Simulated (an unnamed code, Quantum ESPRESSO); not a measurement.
# Evanescent states of CaTiO3, cubic perovskite type, lattice constant set to 3.968 Å, part 2 of 4

Aim: how fast states decay in the gap of CaTiO3, cubic perovskite type, lattice constant set to 3.968 Å.

Quantum ESPRESSO 7.5; plane-wave DFT, PBE, GBRV ultrasoft pseudopotentials; cross-check by the unnamed code with PAW datasets.

So far. Step 2 (Self-consistent run): The run needed 13 iterations to bring the estimated error under 1e-09 Ry.

## Step 3: Complex band structure

Level of this step: complex band structure by pwcond; plane-wave DFT, PBE, GBRV ultrasoft pseudopotentials (Quantum ESPRESSO).

ikind = 0 solves one period of the crystal for all kz, real and complex, at each energy and k across. ewind and epsproj trim the two-dimensional plane-wave basis; nz1 sets the subslabs.

cbs.in

```
&inputcond
  outdir = './out'
  prefixl = 'scf'
  band_file = 'cbs'
  ikind = 0
  ewind = 4.0
  epsproj = 1e-05
  nz1 = 7
  energy0 = 4.48
  denergy = -0.16
/
4
  0.00000000 0.00000000 1.00000000
  0.50000000 0.00000000 1.00000000
  0.50000000 0.50000000 1.00000000
  0.25000000 0.00000000 1.00000000
41
```

The run is started by

```bash
$ OMP_NUM_THREADS=1 mpirun -n 2 pwcond.x -in cbs.in > cbs.out
```

What it wrote:

```text
[banner, memory and clock lines left out]
Program PWCOND v.7.5 starts

          URL

     ./out/scf.save/

     IMPORTANT: XC functional enforced from input :
     Exchange-correlation= PBE
                           (   1   4   3   4   0   0   0)
     Any further DFT definition will be discarded
     Please, verify this is what you really want

     Check: negative core charge=   -0.000005

     negative rho (up, down):  1.961E-03 0.000E+00
     Reading collected, re-writing distributed wavefunctions

===== INPUT FILE containing the left lead =====

     GEOMETRY:

     lattice parameter (alat)  =       7.4984  a.u.
     the volume                =     421.6107 (a.u.)^3
     the cross section         =      56.2265 (a.u.)^2
     l of the unit cell        =       1.0000 (alat)
     number of atoms/cell      =            5
     number of atomic types    =            3

     crystal axes: (cart. coord. in units of alat)
               a(1) = (  1.0000  0.0000  0.0000 )
               a(2) = (  0.0000  1.0000  0.0000 )
               a(3) = (  0.0000  0.0000  1.0000 )

   Cartesian axes

     site n.     atom                  positions (alat units)
          1        Ca     tau(  1)=(  0.0000  0.0000  1.0000  )
          2        O      tau(  2)=(  0.5000  0.5000  1.0000  )
          3        Ti     tau(  3)=(  0.5000  0.5000  0.5000  )
          4        O      tau(  4)=(  0.5000  0.0000  0.5000  )
          5        O      tau(  5)=(  0.0000  0.5000  0.5000  )

     nr1s                      =           32
     nr2s                      =           32
     nr3s                      =           32
     nr1sx                     =           32
     nr2sx                     =           32
     nr3sx                     =           32
     nr1                       =           36
     nr2                       =           36
     nr3                       =           36
     nr1x                      =           36
     nr2x                      =           36
     nr3x                      =           36

 _______________________________
  Radii of nonlocal spheres:

     type       ibeta     ang. mom.          radius (alat units)
       Ca         1         0                    0.2683
       Ca         2         0                    0.2683
       Ca         3         1                    0.2683
       Ca         4         1                    0.2683
       Ca         5         2                    0.2683
       Ca         6         2                    0.2683
       O          1         0                    0.1671
       O          2         0                    0.1671
       O          3         1                    0.1671
       O          4         1                    0.1671
       O          5         2                    0.1671
       Ti         1         0                    0.2439
       Ti         2         0                    0.2439
       Ti         3         1                    0.2439
       Ti         4         1                    0.2439
       Ti         5         2                    0.2439
       Ti         6         2                    0.2439
----- General information -----

----- Complex band structure calculation -----

     nrx                       =           32
     nry                       =           32
     nz1                       =            7

     energy0               =         4.5E+00
     denergy               =        -1.6E-01
     nenergy               =         41
     ecut2d                =         4.0E+01
     ewind                 =         4.0E+00
     epsproj               =         1.0E-05

     number of k_|| points=    4
                       cryst. coord.
        k(    1) = (   0.0000000   0.0000000), wk =   0.2500000
        k(    2) = (   0.5000000   0.0000000), wk =   0.2500000
        k(    3) = (   0.5000000   0.5000000), wk =   0.2500000
        k(    4) = (   0.2500000   0.0000000), wk =   0.2500000
----- Information about left lead -----

     nocros                   =           31
     noins                    =           44
     norb                     =          106
     norbf                    =          106
     nrz                      =           32

      iorb      type   ibeta   ang. mom.   m       position (alat)
        1        1       1        0        1   taunew(   1)=(  0.0000  0.0000  0.0000)
        2        1       2        0        1   taunew(   2)=(  0.0000  0.0000  0.0000)
        3        1       3        1        1   taunew(   3)=(  0.0000  0.0000  0.0000)
        4        1       3        1        2   taunew(   4)=(  0.0000  0.0000  0.0000)
        5        1       3        1        3   taunew(   5)=(  0.0000  0.0000  0.0000)
        6        1       4        1        1   taunew(   6)=(  0.0000  0.0000  0.0000)
        7        1       4        1        2   taunew(   7)=(  0.0000  0.0000  0.0000)
        8        1       4        1        3   taunew(   8)=(  0.0000  0.0000  0.0000)
        9        1       5        2        1   taunew(   9)=(  0.0000  0.0000  0.0000)
       10        1       5        2        2   taunew(  10)=(  0.0000  0.0000  0.0000)
       11        1       5        2        3   taunew(  11)=(  0.0000  0.0000  0.0000)
       12        1       5        2        4   taunew(  12)=(  0.0000  0.0000  0.0000)
       13        1       5        2        5   taunew(  13)=(  0.0000  0.0000  0.0000)
       14        1       6        2        1   taunew(  14)=(  0.0000  0.0000  0.0000)
       15        1       6        2        2   taunew(  15)=(  0.0000  0.0000  0.0000)
       16        1       6        2        3   taunew(  16)=(  0.0000  0.0000  0.0000)
       17        1       6        2        4   taunew(  17)=(  0.0000  0.0000  0.0000)
       18        1       6        2        5   taunew(  18)=(  0.0000  0.0000  0.0000)
       19        2       1        0        1   taunew(  19)=(  0.5000  0.5000  0.0000)
       20        2       2        0        1   taunew(  20)=(  0.5000  0.5000  0.0000)
       21        2       3        1        1   taunew(  21)=(  0.5000  0.5000  0.0000)
       22        2       3        1        2   taunew(  22)=(  0.5000  0.5000  0.0000)
       23        2       3        1        3   taunew(  23)=(  0.5000  0.5000  0.0000)
       24        2       4        1        1   taunew(  24)=(  0.5000  0.5000  0.0000)
       25        2       4        1        2   taunew(  25)=(  0.5000  0.5000  0.0000)
       26        2       4        1        3   taunew(  26)=(  0.5000  0.5000  0.0000)
       27        2       5        2        1   taunew(  27)=(  0.5000  0.5000  0.0000)
       28        2       5        2        2   taunew(  28)=(  0.5000  0.5000  0.0000)
[...]
34        3       3        1        1   taunew(  34)=(  0.5000  0.5000  0.5000)
       35        3       3        1        2   taunew(  35)=(  0.5000  0.5000  0.5000)
       36        3       3        1        3   taunew(  36)=(  0.5000  0.5000  0.5000)
       37        3       4        1        1   taunew(  37)=(  0.5000  0.5000  0.5000)
       38        3       4        1        2   taunew(  38)=(  0.5000  0.5000  0.5000)
       39        3       4        1        3   taunew(  39)=(  0.5000  0.5000  0.5000)
       40        3       5        2        1   taunew(  40)=(  0.5000  0.5000  0.5000)
       41        3       5        2        2   taunew(  41)=(  0.5000  0.5000  0.5000)
       42        3       5        2        3   taunew(  42)=(  0.5000  0.5000  0.5000)
       43        3       5        2        4   taunew(  43)=(  0.5000  0.5000  0.5000)
       44        3       5        2        5   taunew(  44)=(  0.5000  0.5000  0.5000)
       45        3       6        2        1   taunew(  45)=(  0.5000  0.5000  0.5000)
       46        3       6        2        2   taunew(  46)=(  0.5000  0.5000  0.5000)
       47        3       6        2        3   taunew(  47)=(  0.5000  0.5000  0.5000)
       48        3       6        2        4   taunew(  48)=(  0.5000  0.5000  0.5000)
       49        3       6        2        5   taunew(  49)=(  0.5000  0.5000  0.5000)
       50        2       1        0        1   taunew(  50)=(  0.5000  0.0000  0.5000)
       51        2       2        0        1   taunew(  51)=(  0.5000  0.0000  0.5000)
       52        2       3        1        1   taunew(  52)=(  0.5000  0.0000  0.5000)
       53        2       3        1        2   taunew(  53)=(  0.5000  0.0000  0.5000)
       54        2       3        1        3   taunew(  54)=(  0.5000  0.0000  0.5000)
       55        2       4        1        1   taunew(  55)=(  0.5000  0.0000  0.5000)
       56        2       4        1        2   taunew(  56)=(  0.5000  0.0000  0.5000)
       57        2       4        1        3   taunew(  57)=(  0.5000  0.0000  0.5000)
       58        2       5        2        1   taunew(  58)=(  0.5000  0.0000  0.5000)
       59        2       5        2        2   taunew(  59)=(  0.5000  0.0000  0.5000)
       60        2       5        2        3   taunew(  60)=(  0.5000  0.0000  0.5000)
       61        2       5        2        4   taunew(  61)=(  0.5000  0.0000  0.5000)
       62        2       5        2        5   taunew(  62)=(  0.5000  0.0000  0.5000)
       63        2       1        0        1   taunew(  63)=(  0.0000  0.5000  0.5000)
       64        2       2        0        1   taunew(  64)=(  0.0000  0.5000  0.5000)
       65        2       3        1        1   taunew(  65)=(  0.0000  0.5000  0.5000)
       66        2       3        1        2   taunew(  66)=(  0.0000  0.5000  0.5000)
       67        2       3        1        3   taunew(  67)=(  0.0000  0.5000  0.5000)
       68        2       4        1        1   taunew(  68)=(  0.0000  0.5000  0.5000)
       69        2       4        1        2   taunew(  69)=(  0.0000  0.5000  0.5000)
       70        2       4        1        3   taunew(  70)=(  0.0000  0.5000  0.5000)
       71        2       5        2        1   taunew(  71)=(  0.0000  0.5000  0.5000)
       72        2       5        2        2   taunew(  72)=(  0.0000  0.5000  0.5000)
       73        2       5        2        3   taunew(  73)=(  0.0000  0.5000  0.5000)
       74        2       5        2        4   taunew(  74)=(  0.0000  0.5000  0.5000)
       75        2       5        2        5   taunew(  75)=(  0.0000  0.5000  0.5000)
       76        1       1        0        1   taunew(  76)=(  0.0000  0.0000  1.0000)
       77        1       2        0        1   taunew(  77)=(  0.0000  0.0000  1.0000)
       78        1       3        1        1   taunew(  78)=(  0.0000  0.0000  1.0000)
       79        1       3        1        2   taunew(  79)=(  0.0000  0.0000  1.0000)
       80        1       3        1        3   taunew(  80)=(  0.0000  0.0000  1.0000)
       81        1       4        1        1   taunew(  81)=(  0.0000  0.0000  1.0000)
       82        1       4        1        2   taunew(  82)=(  0.0000  0.0000  1.0000)
       83        1       4        1        3   taunew(  83)=(  0.0000  0.0000  1.0000)
       84        1       5        2        1   taunew(  84)=(  0.0000  0.0000  1.0000)
       85        1       5        2        2   taunew(  85)=(  0.0000  0.0000  1.0000)
       86        1       5        2        3   taunew(  86)=(  0.0000  0.0000  1.0000)
       87        1       5        2        4   taunew(  87)=(  0.0000  0.0000  1.0000)
       88        1       5        2        5   taunew(  88)=(  0.0000  0.0000  1.0000)
       89        1       6        2        1   taunew(  89)=(  0.0000  0.0000  1.0000)
       90        1       6        2        2   taunew(  90)=(  0.0000  0.0000  1.0000)
       91        1       6        2        3   taunew(  91)=(  0.0000  0.0000  1.0000)
       92        1       6        2        4   taunew(  92)=(  0.0000  0.0000  1.0000)
       93        1       6        2        5   taunew(  93)=(  0.0000  0.0000  1.0000)
       94        2       1        0        1   taunew(  94)=(  0.5000  0.5000  1.0000)
       95        2       2        0        1   taunew(  95)=(  0.5000  0.5000  1.0000)
       96        2       3        1        1   taunew(  96)=(  0.5000  0.5000  1.0000)
       97        2       3        1        2   taunew(  97)=(  0.5000  0.5000  1.0000)
       98        2       3        1        3   taunew(  98)=(  0.5000  0.5000  1.0000)
       99        2       4        1        1   taunew(  99)=(  0.5000  0.5000  1.0000)
      100        2       4        1        2   taunew( 100)=(  0.5000  0.5000  1.0000)
      101        2       4        1        3   taunew( 101)=(  0.5000  0.5000  1.0000)
      102        2       5        2        1   taunew( 102)=(  0.5000  0.5000  1.0000)
      103        2       5        2        2   taunew( 103)=(  0.5000  0.5000  1.0000)
      104        2       5        2        3   taunew( 104)=(  0.5000  0.5000  1.0000)
      105        2       5        2        4   taunew( 105)=(  0.5000  0.5000  1.0000)
      106        2       5        2        5   taunew( 106)=(  0.5000  0.5000  1.0000)
 ngper, shell number =          177          27
 ngper, n2d =          177         127
---  E-Ef =    4.4800000  k =    0.0000000   0.0000000
---  ie =          1  ik =          1
 Nchannels of the left tip =            1
 Right moving states:
   k1(2pi/a)   k2(2pi/a)   E-Ef (eV)
   0.1430020  -0.0000000   4.4800000
 Left moving states:
   k1(2pi/a)   k2(2pi/a)   E-Ef (eV)
  -0.1430023  -0.0000000   4.4800000

---  E-Ef =    4.3200000  k =    0.0000000   0.0000000
---  ie =          2  ik =          1
 Nchannels of the left tip =            1
 Right moving states:
   k1(2pi/a)   k2(2pi/a)   E-Ef (eV)
   0.1142935  -0.0000000   4.3200000
 Left moving states:
   k1(2pi/a)   k2(2pi/a)   E-Ef (eV)
  -0.1142938  -0.0000000   4.3200000
[... further energies and points left out ...]
---  E-Ef =   -1.7600000  k =    0.2500000   0.0000000
---  ie =         40  ik =          4
 Nchannels of the left tip =            2
 Right moving states:
   k1(2pi/a)   k2(2pi/a)   E-Ef (eV)
  -0.1150662   0.0000000  -1.7600000
  -0.2966389  -0.0000000  -1.7600000
 Left moving states:
   k1(2pi/a)   k2(2pi/a)   E-Ef (eV)
   0.1150661   0.0000000  -1.7600000
   0.2966391  -0.0000000  -1.7600000

---  E-Ef =   -1.9200000  k =    0.2500000   0.0000000
---  ie =         41  ik =          4
 Nchannels of the left tip =            3
 Right moving states:
   k1(2pi/a)   k2(2pi/a)   E-Ef (eV)
  -0.0480366   0.0000000  -1.9200000
  -0.2162090   0.0000000  -1.9200000
  -0.3866793  -0.0000000  -1.9200000
 Left moving states:
   k1(2pi/a)   k2(2pi/a)   E-Ef (eV)
   0.0480365   0.0000000  -1.9200000
   0.2162089   0.0000000  -1.9200000
   0.3866795  -0.0000000  -1.9200000

Note: The following floating-point exceptions are signalling: IEEE_UNDERFLOW_FLAG
Note: The following floating-point exceptions are signalling: IEEE_UNDERFLOW_FLAG
```

Read from the output:

| Quantity | Value |
| --- | --- |
| peak of the smallest κ at the zone centre | 0.245 Å⁻¹ |
| energy of the peak at the zone centre | 0.96 eV |
| peak of the smallest κ at (1/2, 0) | 0.282 Å⁻¹ |
| peak of the smallest κ at (1/2, 1/2) | 0.334 Å⁻¹ |
| peak of the smallest κ at (1/4, 0) | 0.274 Å⁻¹ |

K across = (0, 0) in the cell's reciprocal vectors; values within 0.0025 1/Å of each other count once, columns are sorted by size at each energy, a dash where no further value was kept. Im kz of the slowest decaying states against energy, zero at the highest filled level of the SCF mesh:

| energy (eV) | decay 1 (Å⁻¹) | decay 2 (Å⁻¹) | decay 3 (Å⁻¹) |
| --- | --- | --- | --- |
| -1.92 | 0.261 | 0.425 | 1.05 |
| -1.76 | 0.058 | 0.447 | 1.04 |
| -1.60 | 0.465 | 1.03 | 1.20 |
| -1.44 | 0.481 | 1.01 | 1.12 |
| -1.28 | 0.494 | 0.916 | 1.00 |
| -1.12 | 0.506 | 0.773 | 0.992 |
| -0.96 | 0.138 | 0.176 | 0.516 |
| -0.64 | 0.324 | 0.335 | 0.531 |
| -0.48 | 0.019 | 0.365 | 0.472 |
| -0.32 | 0.105 | 0.181 | 0.396 |
| -0.16 | 0.144 | 0.225 | 0.422 |
| 0.00 | 0.171 | 0.248 | 0.442 |
| 0.16 | 0.192 | 0.26 | 0.458 |
| 0.32 | 0.209 | 0.266 | 0.471 |
| 0.48 | 0.222 | 0.267 | 0.482 |
| 0.64 | 0.233 | 0.264 | 0.491 |
| 0.80 | 0.242 | 0.257 | 0.497 |
| 0.96 | 0.245 | 0.25 | 0.502 |
| 1.12 | 0.229 | 0.255 | 0.506 |
| 1.44 | 0.175 | 0.263 | 0.508 |
| 1.60 | 0.13 | 0.264 | 0.483 |
| 1.76 | 0.029 | 0.114 | 0.265 |
| 1.92 | 0.05 | 0.264 | 0.502 |
| 2.08 | 0.262 | 0.436 | 0.497 |
| 2.24 | 0.259 | 0.49 | 0.555 |
| 2.40 | 0.254 | 0.479 | 0.484 |
| 2.56 | 0.248 | 0.467 | 0.476 |
| 2.72 | 0.241 | 0.454 | 0.466 |
| 2.88 | 0.231 | 0.44 | 0.454 |
| 3.04 | 0.22 | 0.424 | 0.441 |
| 3.20 | 0.205 | 0.407 | 0.426 |
| 3.52 | 0.016 | 0.166 | 0.367 |
| 3.68 | 0.136 | 0.163 | 0.344 |
| 3.84 | 0.091 | 0.226 | 0.318 |
| 4.00 | 0.273 | 0.289 | 0.339 |
| 4.16 | 0.256 | 0.278 | 0.311 |
| 4.32 | 0.217 | 0.227 | 0.26 |
| 4.48 | 0.154 | 0.169 | 0.176 |

K across = (0, 0) in the cell's reciprocal vectors. Table of Re kz of states that move upwards by energy, zero at the highest filled level of the SCF mesh:

```
energy (eV)  channel 1 (Å⁻¹)  channel 2 (Å⁻¹)  channel 3 (Å⁻¹)  channel 4 (Å⁻¹)
      -1.92           -0.490           -0.490           -0.433                -
      -1.60           -0.529           -0.355           -0.355           -0.350
      -1.28           -0.281           -0.276           -0.212           -0.212
      -0.96           -0.200                -                -                -
      -0.64           -0.399           -0.399           -0.108                -
      -0.32                -                -                -                -
       0.00                -                -                -                -
       0.32                -                -                -                -
       0.64                -                -                -                -
       0.96                -                -                -                -
       1.28                -                -                -                -
       1.60                -                -                -                -
       1.92            0.132            0.132                -                -
       2.24            0.249            0.249                -                -
       2.56            0.345            0.345                -                -
       2.88            0.441            0.441                -                -
       3.20            0.553            0.553                -                -
       3.52                -                -                -                -
       3.84                -                -                -                -
       4.16            0.130                -                -                -
       4.48            0.226                -                -                -
```

K across = (1/2, 0) in the cell's reciprocal vectors; values within 0.0025 1/Å of each other count once, columns are sorted by size at each energy, a dash where no further value was kept. The Im kz of the slowest decaying states by energy, zero at the highest filled level of the SCF mesh:

```csv
energy (eV),decay 1 (Å⁻¹),decay 2 (Å⁻¹),decay 3 (Å⁻¹)
-1.92,0.103,0.231,0.289
-1.76,0.03,0.075,0.157
-1.60,0.342,0.63,0.781
-1.44,0.437,0.663,0.829
-1.28,0.502,0.691,0.865
-1.12,0.552,0.713,0.893
-0.96,0.592,0.732,0.915
-0.64,0.098,0.117,0.652
-0.48,0.151,0.188,0.674
-0.32,0.184,0.229,0.691
-0.16,0.209,0.256,0.702
0.00,0.168,0.228,0.274
0.16,0.244,0.286,0.301
0.32,0.256,0.293,0.427
0.48,0.266,0.295,0.539
0.64,0.275,0.294,0.551
0.80,0.282,0.288,0.558
0.96,0.278,0.287,0.562
1.12,0.265,0.291,0.563
1.44,0.22,0.296,0.56
1.60,0.186,0.296,0.555
1.76,0.136,0.296,0.549
1.92,0.294,0.54,0.799
2.08,0.292,0.53,0.796
2.24,0.288,0.518,0.791
2.40,0.283,0.503,0.787
2.56,0.276,0.485,0.783
2.72,0.269,0.464,0.78
2.88,0.259,0.438,0.781
3.04,0.247,0.406,0.792
3.20,0.232,0.362,0.877
3.52,0.081,0.191,0.218
3.68,0.159,0.167,0.343
3.84,0.111,0.233,0.389
4.00,0.162,0.282,0.412
4.16,0.251,0.321,0.423
4.32,0.305,0.354,0.427
4.48,0.345,0.383,0.424
```

K across = (1/2, 1/2) in the cell's reciprocal vectors; values within 0.0025 1/Å of each other count once, columns are sorted by size at each energy, a dash where no further value was kept. Table of Im kz of the slowest decaying states by energy, zero at the highest filled level of the SCF mesh:

```csv
energy (eV),decay 1 (Å⁻¹),decay 2 (Å⁻¹),decay 3 (Å⁻¹)
-1.92,0.069,0.707,1.09
-1.76,0.029,0.719,1.10
-1.44,0.155,0.738,1.10
-1.28,0.185,0.747,1.10
-0.96,0.229,0.761,1.02
-0.80,0.246,0.767,0.964
-0.64,0.261,0.772,0.893
-0.32,0.284,0.679,0.781
-0.16,0.293,0.453,0.784
0.00,0.009,0.301,0.787
0.32,0.264,0.315,0.686
0.48,0.32,0.768,0.793
0.80,0.327,0.412,0.795
0.96,0.33,0.45,0.796
1.12,0.332,0.484,0.796
1.44,0.334,0.546,0.795
1.60,0.334,0.574,0.793
1.76,0.333,0.6,0.792
2.08,0.329,0.644,0.788
2.24,0.326,0.662,0.786
2.56,0.317,0.687,0.781
2.72,0.312,0.694,0.778
2.88,0.306,0.698,0.773
3.20,0.29,0.472,0.698
3.36,0.281,0.327,0.665
3.52,0.27,0.589,0.689
3.84,0.244,0.289,0.676
4.00,0.228,0.667,0.757
4.32,0.186,0.213,0.441
4.48,0.158,0.253,0.522
```

(Continued in part 3 of 4.)

[Logs are printed without paths, hosts, clocks, repeated set-up lines and the standing remarks that a program may print on its own settings, such as how far it seeks lower states.]

[Hosts, paths, dates, database ids (printed as entryN), source tags and the programs' standing remarks are cut or masked in the printed files.]

[Maps of the electrostatic potential energy from the unnamed code leave out the sawtooth potential of an applied field or a dipole correction, so their vacuum need not be flat; planar profiles and work functions include it.]
